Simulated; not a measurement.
**Pd(100) / 3 × (3 Rh(100), 3 Pd(100)) / Pd(100): do interface resistances add?**

Do coherent reflections add up in Pd(100) / 3 × (3 Rh(100), 3 Pd(100)) / Pd(100)?

Calculated with an electronic-structure code; plane-wave DFT, PBE, PAW files; ballistic transport by layer matching (Landauer), zero bias; PAW set soft_1.

Most raw output is cut from this account.

**1. The starting structure**

The cell holds 24 atoms: 15 Pd and 9 Rh. Cell: a = 2.751 Å, b = 2.751 Å, c = 45.533 Å, α = 90.0°, β = 90.0°, γ = 90.0°. It derives from Pd and Rh. Regions: lead, 9 atoms (9 Pd); films, 15 atoms (9 Rh and 6 Pd). The structure is stacked along c, and the current runs across the ab planes.

**2. With 3 films**

The film is laid into the lead at the lead's in-plane lattice, and the cell closes on the lead's own image. The mesh across the current, 26×26, is finer than the density's, because channels open and close sharply across the zone. Energies from -1 to 1 eV in steps of 0.036 eV cover the slope of the Fermi function at 300 K, so the program can form a conductance.

Contents of input.yaml:

```yaml
crystal:
  lattice:
    - [2.7505039575, 0.0, 0.0]
    - [0.0, 2.7505039575, 0.0]
    - [0.0, 0.0, 45.5330444072]
  atoms:
    - { symbol: Pd, position: [0.0, 0.0, 0.0213570169] }
    - { symbol: Pd, position: [0.5, 0.5, 0.0640710508] }
    - { symbol: Pd, position: [0.0, 0.0, 0.1067850846] }
    - { symbol: Pd, position: [0.5, 0.5, 0.1494991185] }
    - { symbol: Rh, position: [0.0, 0.0, 0.1908166627] }
    - { symbol: Rh, position: [0.5, 0.5, 0.2307377174] }
    - { symbol: Rh, position: [0.0, 0.0, 0.2706587721] }
    - { symbol: Pd, position: [0.5, 0.5, 0.3119763164] }
    - { symbol: Pd, position: [0.0, 0.0, 0.3546903503] }
    - { symbol: Pd, position: [0.5, 0.5, 0.3974043841] }
    - { symbol: Rh, position: [0.0, 0.0, 0.4387219284] }
    - { symbol: Rh, position: [0.5, 0.5, 0.4786429831] }
    - { symbol: Rh, position: [0.0, 0.0, 0.5185640378] }
    - { symbol: Pd, position: [0.5, 0.5, 0.559881582] }
    - { symbol: Pd, position: [0.0, 0.0, 0.6025956159] }
    - { symbol: Pd, position: [0.5, 0.5, 0.6453096497] }
    - { symbol: Rh, position: [0.0, 0.0, 0.686627194] }
    - { symbol: Rh, position: [0.5, 0.5, 0.7265482487] }
    - { symbol: Rh, position: [0.0, 0.0, 0.7664693034] }
    - { symbol: Pd, position: [0.5, 0.5, 0.8077868477] }
    - { symbol: Pd, position: [0.0, 0.0, 0.8505008815] }
    - { symbol: Pd, position: [0.5, 0.5, 0.8932149154] }
    - { symbol: Pd, position: [0.0, 0.0, 0.9359289492] }
    - { symbol: Pd, position: [0.5, 0.5, 0.9786429831] }
kpoints:
  mp_grid: { grid: [14, 14, 1] }
hamiltonian:
  xc: pbe
  pseudopotentials: { kind: paw, paw: { folder: soft_1 } }
scf:
  occupations: { method: fermi_dirac, width: 0.1 }
output:
  transmission: { leads: [[0, 1]], kmesh: [26, 26], e_range: [-1.0, 1.0], de: 0.036 }
  write_potential: true
  write_density: true
  volumetric_format: npy
  elf: true
```

Launch:

```sh
$ dft run input.yaml --threads 4 --pin off --max-ram 8192MiB --backend cpu --events-out ev --progress --plain --runs-dir out
```

Wall time 3.7 min (4 threads of Intel Xeon Platinum 8559C (Emerald Rapids), shared host); peak memory 3.2 GiB.

This step gave:

```yaml
free_energy: -162219.9167 eV
energy_at_zero_smearing: -162219.2619 eV
fermi_energy: 20.72 eV
cell_area: 7.565 Å²
step_of_the_lead_s_potential: 6.5 meV
ballistic_conductance_of_the_lead: 1.57e15 S/m²
estimated_errors_of_the_lead_s_conductance: 0, 4.4, 13.2 % (band edges, k-mesh, distance from neutral)
lead_conductance_per_cell: 1.529 G₀
conductance_of_the_junction: 7.51e14 S/m²
junction_conductance_per_cell: 0.7337 G₀
estimated_errors_of_the_junction_s_conductance: 0.5, 0.1, 7.5, 11.5, 9.7 % (energy step, band edges, k-mesh, leads' steps, distance from neutral)
area_resistance_that_the_stack_adds_contact_term_taken_off_spin_by_spin: 0.6922 fΩ m²
```

Per spin. The transmission, zone mean by energy, zero at the Fermi level:

```csv
energy (eV),"transmission, zone mean"
-1.000,1.30
-0.892,1.23
-0.820,1.10
-0.712,1.20
-0.640,1.13
-0.532,1.24
-0.424,1.22
-0.352,1.12
-0.244,1.09
-0.136,0.980
-0.064,0.896
0.008,0.681
0.044,0.673
0.116,0.571
0.224,0.465
0.332,0.442
0.404,0.493
0.512,0.554
0.620,0.604
0.692,0.662
0.800,0.684
0.872,0.675
0.980,0.701
```

Per spin. Table of open channels, zone mean, lead by energy, zero at the Fermi level:

```csv
energy (eV),"open channels, zone mean, lead"
-1.000,2.22
-0.892,2.17
-0.820,2.17
-0.712,2.17
-0.640,2.16
-0.532,2.30
-0.424,2.35
-0.352,2.30
-0.244,2.37
-0.136,2.35
-0.064,1.95
0.008,1.46
0.044,1.33
0.116,1.03
0.224,0.842
0.332,0.676
0.404,0.676
0.512,0.670
0.620,0.682
0.692,0.717
0.800,0.717
0.872,0.717
0.980,0.741
```

Transmission over k1 and k2. At 0.0080 eV from the Fermi level.

Values, 12 rows by 16 columns, each cell a mean:
```
0.46 0.20 0.22 0.22 0.03 0.00 0.00 0.09 0.14 0.03 0.00 0.00 0.07 0.24 0.21 0.35
0.13 0.20 0.69 1.46 1.07 0.60 0.17 0.93 1.32 0.49 0.33 0.72 1.29 1.33 0.33 0.25
0.09 0.15 1.35 1.29 1.08 1.11 0.83 0.93 1.00 0.86 0.97 1.08 1.11 1.56 0.75 0.10
0.00 0.00 0.61 1.08 1.11 1.08 1.51 1.28 1.59 1.29 1.40 1.09 1.11 1.09 0.17 0.00
0.00 0.00 0.15 0.58 1.23 1.40 0.98 0.78 1.24 0.76 1.15 1.47 0.96 0.40 0.04 0.00
0.00 0.27 1.29 0.98 1.04 1.67 1.22 0.88 1.01 0.86 1.48 1.48 0.98 0.96 1.20 0.00
0.00 0.14 0.73 0.84 1.00 1.37 0.88 0.62 0.96 0.53 1.16 1.28 0.92 0.74 0.64 0.00
0.00 0.00 0.32 0.74 1.30 1.29 1.23 1.21 1.62 1.19 1.21 1.41 1.10 0.62 0.09 0.00
0.01 0.04 0.92 1.14 1.06 1.11 1.41 1.08 1.24 1.11 1.39 1.08 1.06 1.31 0.37 0.00
0.12 0.23 1.33 1.55 1.30 1.04 0.42 0.87 0.99 0.67 0.64 1.11 1.38 1.72 0.73 0.18
0.13 0.12 0.25 0.72 0.40 0.15 0.04 0.66 1.00 0.27 0.08 0.18 0.59 0.60 0.11 0.22
1.06 0.28 0.14 0.18 0.01 0.00 0.00 0.00 0.00 0.00 0.00 0.01 0.04 0.16 0.19 0.55
```
Columns: k1 (b1) from -0.5 to 0.462; rows upwards: k2 (b2) from -0.5 to 0.462.

Open channels over k1 and k2. At 0.0080 eV from the Fermi level.

Ten even steps from '0' (0.00) to '9' (4.00):
```
55277995500000000055997725
02222200000000000000022222
57222220000055500000222227
97225555222222222225555227
99225555522227222255555229
99025555552227222555555209
95005555555277725555555005
95002555555557555555552005
00002255555555555555522000
00002225555555555555222000
00002222555555555552222000
00052227555577755557222500
00052777755577755577772500
00052227555577755557222500
00002222555555555552222000
00002225555555555555222000
00002255555555555555522000
95002555555557555555552005
95005555555277725555555005
99025555552227222555555209
99225555522227222255555229
97225555222222222225555227
57222220000055500000222227
02222200000000000000022222
55277995500000000055997725
55059999900000000099999505
```
Columns: k1 (b1) from -0.5 to 0.462; rows upwards: k2 (b2) from -0.5 to 0.462.

ELF in the ca plane at fractional y = 0.000, with atoms of Pd and Rh within 0.2 Å of it. It is the smooth field of the valence electrons, not physical close to the nuclei.

Ten even steps from '0' (0.16) to '9' (0.75), each cell a mean:
```
34224200000431241000026997400002699740000034
13443100000234430000003664111111366410000013
01221000000012210000111221111111122101000001
10000100001000001000111111111112111111000110
00110000000001101000111111111111111111000100
02332000000134320000102453111111145311000013
24334200000343341000015886310001588630000034
34114300000431242000027998400002799851000043
```
Columns run along c (16.0 Å, from fractional 0.00 to 0.35 of the cell), rows up along a (2.8 Å). Atoms in or near the plane, at fractional coordinates: Pd at (0.02, 0.00), Pd at (0.11, 0.00), Rh at (0.19, 0.00), Rh at (0.27, 0.00).

Electrostatic potential energy in the ca plane at fractional y = 0.000, with atoms of Pd and Rh within 0.2 Å of it. With pseudopotentials it is smooth inside the atoms' cores, unlike the true potential.

Values in eV, 5 rows by 16 columns, each cell a mean:
```
-14 -22  22  22 -20 -16  23  19 -36 -12  23   4 -43  10  23  -2
 14  11  22  22  12  13  22  21   6  14  21  18   3  20  22  17
 21  20  22  22  20  21  22  22  19  21  20  21  18  22  21  22
  5   0  22  22   1   3  22  21  -9   6  22  14 -14  17  23  11
-21 -30  21  22 -28 -24  23  18 -43 -18  23   0 -50   7  24  -7
```
Columns run along c (16.0 Å, from fractional 0.00 to 0.35 of the cell; values clipped at the 3rd and 97th percentile), rows up along a (2.8 Å). Atoms in or near the plane, at fractional coordinates: Pd at (0.02, 0.00), Pd at (0.11, 0.00), Rh at (0.19, 0.00), Rh at (0.27, 0.00).

Valence density in the ca plane at fractional y = 0.000, with atoms of Pd and Rh within 0.2 Å of it. It is the smooth field of the valence electrons, not physical close to the nuclei.

Ten even steps from '0' (0 e/Å³) to '9' (15 e/Å³), each cell a mean:
```
03773000000148620000002663000000266300000004
01221000000013200000000221000000022100000001
00000000000000000000000000000000000000000000
00000000000000000000000000000000000000000000
00000000000000000000000000000000000000000000
00110000000001100000000110000000011000000000
02552000000036410000001452000000145200000003
04994000000169720000003784100000278410000015
```
Columns run along c (16.0 Å, from fractional 0.00 to 0.35 of the cell), rows up along a (2.8 Å). Atoms in or near the plane, at fractional coordinates: Pd at (0.02, 0.00), Pd at (0.11, 0.00), Rh at (0.19, 0.00), Rh at (0.27, 0.00).

The lead's potential steps by 6.5 meV from period to period, small in itself. The program estimates the junction's conductance to 7.5 % from the k-mesh, 9.7 % from the leads' distance from neutral and 12 % from their steps.

By hand: 1/G − 1/G_lead = 1/0.7515 − 1/1.566 = 0.692 fΩ m² with G in 10¹⁵ S/m².

**3. With 4 films, bilayers 4**

The stack now holds 4 films; the k-mesh follows the cell, and the energies span -0.27 to 0.27 eV.

System of this step: Pd(100) / 4 × (3 Rh(100), 3 Pd(100)) / Pd(100). The cell holds 30 atoms: 18 Pd and 12 Rh. Its edges and angles: a = 2.751 Å, b = 2.751 Å, c = 56.821 Å, α = 90.0°, β = 90.0°, γ = 90.0°. It derives from Pd and Rh. Regions: lead, 9 atoms (9 Pd); films, 21 atoms (12 Rh and 9 Pd). The structure is stacked along c, and the current runs across the ab planes.

Contents of input.yaml:

```yaml
crystal:
  lattice:
    - [2.7505039575, 0.0, 0.0]
    - [0.0, 2.7505039575, 0.0]
    - [0.0, 0.0, 56.8209258762]
  atoms:
    - { symbol: Pd, position: [0.0, 0.0, 0.0171142935] }
    - { symbol: Pd, position: [0.5, 0.5, 0.0513428804] }
    - { symbol: Pd, position: [0.0, 0.0, 0.0855714673] }
    - { symbol: Pd, position: [0.5, 0.5, 0.1198000542] }
    - { symbol: Rh, position: [0.0, 0.0, 0.1529095741] }
    - { symbol: Rh, position: [0.5, 0.5, 0.1849000271] }
    - { symbol: Rh, position: [0.0, 0.0, 0.2168904801] }
    - { symbol: Pd, position: [0.5, 0.5, 0.25] }
[... 18 atom lines left out ...]
    - { symbol: Pd, position: [0.0, 0.0, 0.8801999458] }
    - { symbol: Pd, position: [0.5, 0.5, 0.9144285327] }
    - { symbol: Pd, position: [0.0, 0.0, 0.9486571196] }
    - { symbol: Pd, position: [0.5, 0.5, 0.9828857065] }
kpoints:
  mp_grid: { grid: [14, 14, 1] }
hamiltonian:
  xc: pbe
  pseudopotentials: { kind: paw, paw: { folder: soft_1 } }
scf:
  occupations: { method: fermi_dirac, width: 0.1 }
output:
  transmission:
    leads: [[0, 1]]
    kmesh: [26, 26]
    e_range: [-0.27, 0.27]
    de: 0.036
  write_potential: true
  write_density: true
  volumetric_format: npy
```

The job ended after 3.2 min (4 threads; peak memory 4.6 GiB).

This step gave:

| Quantity | Value |
| --- | --- |
| free energy | -202347.3691 eV |
| energy at zero smearing | -202346.5571 eV |
| Fermi energy | 20.79 eV |
| estimated errors of the lead's conductance | 0, 4.4, 13.1 % (band edges, k-mesh, distance from neutral) |
| lead conductance per cell | 1.532 G₀ |
| conductance of the junction | 7.26e14 S/m² |
| junction conductance per cell | 0.7084 G₀ |
| estimated errors of the junction's conductance | 0.6, 1.7, 7.6, 9.9, 9.8 % (energy step, band edges, k-mesh, leads' steps, distance from neutral) |
| area resistance that the stack adds (contact term taken off, spin by spin) | 0.7410 fΩ m² |

Per spin. The transmission, zone mean by energy, zero at the Fermi level:

```csv
energy (eV),"transmission, zone mean"
-0.270,1.06
-0.234,1.05
-0.198,0.967
-0.162,0.942
-0.126,0.919
-0.090,0.951
-0.054,0.848
-0.018,0.743
0.018,0.637
0.054,0.658
0.090,0.617
0.126,0.562
0.162,0.499
0.198,0.485
0.234,0.455
0.270,0.430
```

The conductance of the junction is 7.3e14 S/m², 3.5 % under the 7.5e14 S/m² of the last finished run, within the error estimates, leads' steps apart, of 9.7 and 9.8 %.

**4. With 5 films, bilayers 5**

The stack now holds 5 films; the k-mesh follows the cell, and the energies span -0.27 to 0.27 eV.

System of this step: Pd(100) / 5 × (3 Rh(100), 3 Pd(100)) / Pd(100). The cell holds 36 atoms: 21 Pd and 15 Rh. Cell: a = 2.751 Å, b = 2.751 Å, c = 68.109 Å, α = 90.0°, β = 90.0°, γ = 90.0°. It derives from Pd and Rh. Regions: lead, 9 atoms (9 Pd); films, 27 atoms (15 Rh and 12 Pd). The structure is stacked along c, and the current runs across the ab planes.

Contents of input.yaml:

```yaml
crystal:
  lattice:
    - [2.7505039575, 0.0, 0.0]
    - [0.0, 2.7505039575, 0.0]
    - [0.0, 0.0, 68.1088073453]
  atoms:
    - { symbol: Pd, position: [0.0, 0.0, 0.0142778891] }
    - { symbol: Pd, position: [0.5, 0.5, 0.0428336674] }
    - { symbol: Pd, position: [0.0, 0.0, 0.0713894456] }
    - { symbol: Pd, position: [0.5, 0.5, 0.0999452239] }
    - { symbol: Rh, position: [0.0, 0.0, 0.1275674016] }
    - { symbol: Rh, position: [0.5, 0.5, 0.1542559787] }
    - { symbol: Rh, position: [0.0, 0.0, 0.1809445558] }
    - { symbol: Pd, position: [0.5, 0.5, 0.2085667335] }
[... 24 atom lines left out ...]
    - { symbol: Pd, position: [0.0, 0.0, 0.9000547761] }
    - { symbol: Pd, position: [0.5, 0.5, 0.9286105544] }
    - { symbol: Pd, position: [0.0, 0.0, 0.9571663326] }
    - { symbol: Pd, position: [0.5, 0.5, 0.9857221109] }
kpoints:
  mp_grid: { grid: [14, 14, 1] }
hamiltonian:
  xc: pbe
  pseudopotentials: { kind: paw, paw: { folder: soft_1 } }
scf:
  occupations: { method: fermi_dirac, width: 0.1 }
output:
  transmission:
    leads: [[0, 1]]
    kmesh: [26, 26]
    e_range: [-0.27, 0.27]
    de: 0.036
  write_potential: true
  write_density: true
  volumetric_format: npy
```

Elapsed: 4.5 min, on 4 threads; peak memory 6.5 GiB; 16 min of CPU time.

Numbers from this step:

```yaml
free_energy: -242474.8208 eV
energy_at_zero_smearing: -242473.8549 eV
fermi_energy: 20.83 eV
estimated_errors_of_the_lead_s_conductance: 0, 4.4, 13.2 % (band edges, k-mesh, distance from neutral)
lead_conductance_per_cell: 1.530 G₀
conductance_of_the_junction: 7.13e14 S/m²
junction_conductance_per_cell: 0.6960 G₀
estimated_errors_of_the_junction_s_conductance: 0.3, 3.6, 7.9, 9.4, 9.3 % (energy step, band edges, k-mesh, leads' steps, distance from neutral)
area_resistance_that_the_stack_adds_contact_term_taken_off_spin_by_spin: 0.7647 fΩ m²
```

Per spin. Table of transmission, zone mean by energy, zero at the Fermi level:

```csv
energy (eV),"transmission, zone mean"
-0.270,1.05
-0.234,1.01
-0.198,0.941
-0.162,0.904
-0.126,0.941
-0.090,0.913
-0.054,0.817
-0.018,0.708
0.018,0.627
0.054,0.643
0.090,0.621
0.126,0.567
0.162,0.497
0.198,0.474
0.234,0.443
0.270,0.421
```

The conductance of the junction is 7.1e14 S/m², 1.8 % under the 7.3e14 S/m² of the last finished run, within the error estimates, leads' steps apart, of 9.8 and 9.3 %.

**5. All levels side by side**

Times are for 4 threads of Intel Xeon Platinum 8559C (Emerald Rapids), shared host. The runs compared:

```csv
no.,bilayers,"area resistance that the stack adds (contact term taken off, spin by spin) (fΩ m²)",conductance of the junction (S/m²),time,memory (GiB)
1,3,0.6922,7.51e14,3.7 min,3.2
2,4,0.7410,7.26e14,3.2 min,4.6
3,5,0.7647,7.13e14,4.5 min,6.5
```

**6. With 4 films**

A repeat with a deliberate mistake in the input, to see how the program answers it.

This step: plane-wave DFT, PBE, PAW files; ballistic transport by layer matching (Landauer), zero bias; changed: scf.occupations = null, scf.max_iter = 100.

System of this step: Pd(100) / 4 × (3 Rh(100), 3 Pd(100)) / Pd(100). The cell holds 30 atoms: 18 Pd and 12 Rh. Cell: a = 2.751 Å, b = 2.751 Å, c = 56.821 Å, α = 90.0°, β = 90.0°, γ = 90.0°. It derives from Pd and Rh. Regions: lead, 9 atoms (9 Pd); films, 21 atoms (12 Rh and 9 Pd). The structure is stacked along c, and the current runs across the ab planes.

Contents of input.yaml:

```yaml
crystal:
  lattice:
    - [2.7505039575, 0.0, 0.0]
    - [0.0, 2.7505039575, 0.0]
    - [0.0, 0.0, 56.8209258762]
  atoms:
    - { symbol: Pd, position: [0.0, 0.0, 0.0171142935] }
    - { symbol: Pd, position: [0.5, 0.5, 0.0513428804] }
    - { symbol: Pd, position: [0.0, 0.0, 0.0855714673] }
    - { symbol: Pd, position: [0.5, 0.5, 0.1198000542] }
    - { symbol: Rh, position: [0.0, 0.0, 0.1529095741] }
    - { symbol: Rh, position: [0.5, 0.5, 0.1849000271] }
    - { symbol: Rh, position: [0.0, 0.0, 0.2168904801] }
    - { symbol: Pd, position: [0.5, 0.5, 0.25] }
[... 18 atom lines left out ...]
    - { symbol: Pd, position: [0.0, 0.0, 0.8801999458] }
    - { symbol: Pd, position: [0.5, 0.5, 0.9144285327] }
    - { symbol: Pd, position: [0.0, 0.0, 0.9486571196] }
    - { symbol: Pd, position: [0.5, 0.5, 0.9828857065] }
kpoints:
  mp_grid: { grid: [14, 14, 1] }
hamiltonian:
  xc: pbe
  pseudopotentials: { kind: paw, paw: { folder: soft_1 } }
scf:
  max_iter: 100
output:
  transmission:
    leads: [[0, 1]]
    kmesh: [26, 26]
    e_range: [-0.27, 0.27]
    de: 0.036
  write_potential: true
  write_density: true
  volumetric_format: npy
```

The job ended after 0.02 s (4 threads; peak memory 0.03 GiB).

The input was rejected at the start.

The program's message: “Error: YAML parse error: `scf.occupations.method` is required: fixed only where the cell keeps a band gap throughout the run, explicit beside scf.occupations.values (under evaluate: without them), els …”

The change that led to it: scf.occupations = null.

**7. What came out**

```yaml
area_resistance_3_films: 0.692 fΩ m²
area_resistance_4_films: 0.741 fΩ m²
area_resistance_5_films: 0.765 fΩ m²
```

In words: The stack adds 0.69 fΩ m² with 3 films and 0.76 fΩ m² with 5. From 4 films on no step exceeds the two runs' error estimates together, so further interfaces add little that these runs resolve. Atoms sit on ideal sites and aren't relaxed. The program's error estimate for the conductance, leads' steps apart, is near 9.8 %. Rh(100) is stretched by 2.3 % in plane to fit Pd(100), at its own atomic volume.

[Logs are printed without paths, hosts, clocks, repeated set-up lines and the standing remarks that a program may print on its own settings, such as how far it seeks lower states.]

[Hosts, paths, dates, database ids (printed as entryN), source tags and the programs' standing remarks are cut or masked in the printed files.]
